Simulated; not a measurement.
**SnSeS (1T monolayer (Janus)): the G0W0 gap against the k mesh**

Wanted: mesh convergence of the gap correction in SnSeS (1T monolayer (Janus)).

Calculated with an electronic-structure code; G0W0 on PBE, plane waves, PAW; PAW set soft_1.

Most raw output is cut from this account.

**1. The structure**

The cell holds 3 atoms: 1 Sn, 1 S and 1 Se. Cell: a = 3.788 Å, b = 3.788 Å, c = 29.300 Å, α = 90.0°, β = 90.0°, γ = 120.0°. Vacuum lies along c.

The structure was relaxed with PBE. The runs that relaxed it are not among those shown. The Coulomb interaction is cut off across the vacuum.

**2. The 3×3×1 mesh**

Now the one-shot GW correction: screening in the RPA, then the self-energy of the levels asked for. This step takes PAW set soft_1 files.

The input, input.yaml:

```yaml
crystal:
  lattice:
    - [3.7883324457, 0.0, 0.0]
    - [-1.8941662229, 3.280792136, 0.0]
    - [0.0, 0.0, 29.3]
  atoms:
    - { symbol: Sn, position: [0.0, 0.0, 0.5026720531] }
    - { symbol: S, position: [0.3333333333, 0.6666666667, 0.5523797942] }
    - { symbol: Se, position: [0.6666666667, 0.3333333333, 0.4476202058] }
  periodic: [true, true, false]
kpoints:
  mp_grid: { grid: [3, 3, 1] }
hamiltonian:
  xc: pbe
  pseudopotentials: { kind: paw, paw: { folder: soft_1 } }
scf:
  occupations: { method: fixed }
gw:
  n_empty_bands: 328
  ecut_chi: 54.0
  qp_bands: [v2, c2]
  qp_kpoints: band_edges
  screening: { model: contour_deformation }
```

Launch:

```
$ dft run input.yaml --threads 8 --pin off --max-ram 17510MiB --backend cpu --events-out ev --progress --plain --runs-dir out
```

Wall time 27 s (8 threads of Arm Neoverse V1, shared host); peak memory 2.4 GiB.

Numbers from this step:

```
bands summed                                 : 346
plane waves in the screening matrix          : 323
q-points in the mesh                         : 9
G0W0 gap on the mesh                         : 2.201 eV
k of the valence top                         : 0, 0, 0
k of the conduction bottom                   : 0, 0.3333, 0
starting gap on the mesh                     : 1.448 eV
Z at the valence top                         : 0.6990
Z at the conduction bottom                   : 0.7238
least direct G0W0 gap on the computed points : 2.376 eV
```

The gap on the mesh goes from 1.45 eV to 2.20 eV, a correction of +0.75 eV. Between the two edge states, bare exchange in place of the xc potential would open the gap by 6.18 eV, and correlation takes back 5.43 eV.

**3. The 6×6×1 mesh**

A second mesh at equal bands and cutoff isolates the sampling error.

Edit input.yaml of step 2 so:

```diff
@@ -11,3 +11,3 @@
 kpoints:
-  mp_grid: { grid: [3, 3, 1] }
+  mp_grid: { grid: [6, 6, 1] }
 hamiltonian:
```

The job ended after 1.7 min (8 threads; peak memory 5 GiB; 13 min of CPU time).

Numbers from this step:

| Quantity | Value |
| --- | --- |
| bands summed | 346 |
| plane waves in the screening matrix | 323 |
| q-points in the mesh | 36 |
| G0W0 gap on the mesh | 2.035 eV |
| k of the valence top | 0, 0, 0 |
| k of the conduction bottom | 0, -0.5, 0 |
| starting gap on the mesh | 0.9725 eV |
| Z at the valence top | 0.7228 |
| Z at the conduction bottom | 0.7483 |
| least direct G0W0 gap on the computed points | 2.450 eV |

Against the run with 3×3×1 mesh, 328 empty bands, screening to 54 eV, PAW set soft_1 files, the gap moves by −0.17 eV, while the start moved by −0.48 eV. A band edge is found at another k point on this mesh.

**4. The 9×9×1 mesh**

Edit input.yaml of step 3 so:

```diff
@@ -11,3 +11,3 @@
 kpoints:
-  mp_grid: { grid: [6, 6, 1] }
+  mp_grid: { grid: [9, 9, 1] }
 hamiltonian:
```

It took 5.7 min on 8 threads; peak memory 5.2 GiB.

This step gave:

| Quantity | Value |
| --- | --- |
| bands summed | 346 |
| plane waves in the screening matrix | 323 |
| G0W0 gap on the mesh | 2.145 eV |
| k of the valence top | 0, 0, 0 |
| k of the conduction bottom | 0, 0.4444, 0 |
| starting gap on the mesh | 1.034 eV |
| least direct G0W0 gap on the computed points | 2.551 eV |

Against the run with 6×6×1 mesh, 328 empty bands, screening to 54 eV, PAW set soft_1 files, the gap moves by +0.11 eV, while the start moved by +0.06 eV. A band edge is found at another k point on this mesh.

**5. The meshes together**

Times are wall times on 8 threads of Arm Neoverse V1, shared host, good to a factor of about two.

| mesh | points | irreducible | start (eV) | G0W0 (eV) | shift (eV) | mean of 1 + 4πα/V (set by the cell height) | time |
| --- | --- | --- | --- | --- | --- | --- | --- |
| 3×3×1 | 9 | 3 | 1.448 | 2.201 | +0.753 | 3.43 | 27 s |
| 6×6×1 | 36 | 7 | 0.973 | 2.035 | +1.062 | 2.36 | 1.7 min |
| 9×9×1 | 81 | 12 | 1.034 | 2.145 | +1.111 | 2.23 | 5.7 min |

**6. Results**

```
3×3×1    : 2.201 eV (shift +0.753)
6×6×1    : 2.035 eV (shift +1.062)
9×9×1    : 2.145 eV (shift +1.111)
settings : PBE start, 328 empty bands, 54 eV
```

**Reading.** The shift is +0.75 eV on 3×3×1 and +1.11 eV on 9×9×1. On 9×9×1 the edges lie at Γ and (0.000, 0.444, 0.000), on 6×6×1 at Γ and (0.000, 0.500, 0.000), so these two shifts belong to different pairs of states. The mean of 1 + 4πα/V (set by the cell height) ranges from 2.23 to 3.43 and ends at 2.23; the coarsest mesh overstates it. The starting gap changes too, by 0.48 eV, since the meshes hold different points and converge the density differently. From 9 to 81 points the time grows 13-fold. Bands and cutoff are modest here, so the values stand off the basis limit. The mesh in the plane is coarse for a sheet; gap and any exciton binding can still move on denser ones. The many-body steps are scalar-relativistic: spin-orbit coupling is not in them.

[Paths, hosts, dates, memory and timing lines, banners, echoed tables and standing remarks are left out of the program output.]

[Logs are printed without paths, hosts, clocks, repeated set-up lines and the standing remarks that a program may print on its own settings, such as how far it seeks lower states.]

[Runs of the session that timed out or met a known fault of the program may be left out.]

[Cells called generated may have been cut or substituted from an entry of the Crystallography Open Database or the Materials Project.]

[Hosts, paths, dates, database ids (printed as entryN), source tags and the programs' standing remarks are cut or masked in the printed files.]
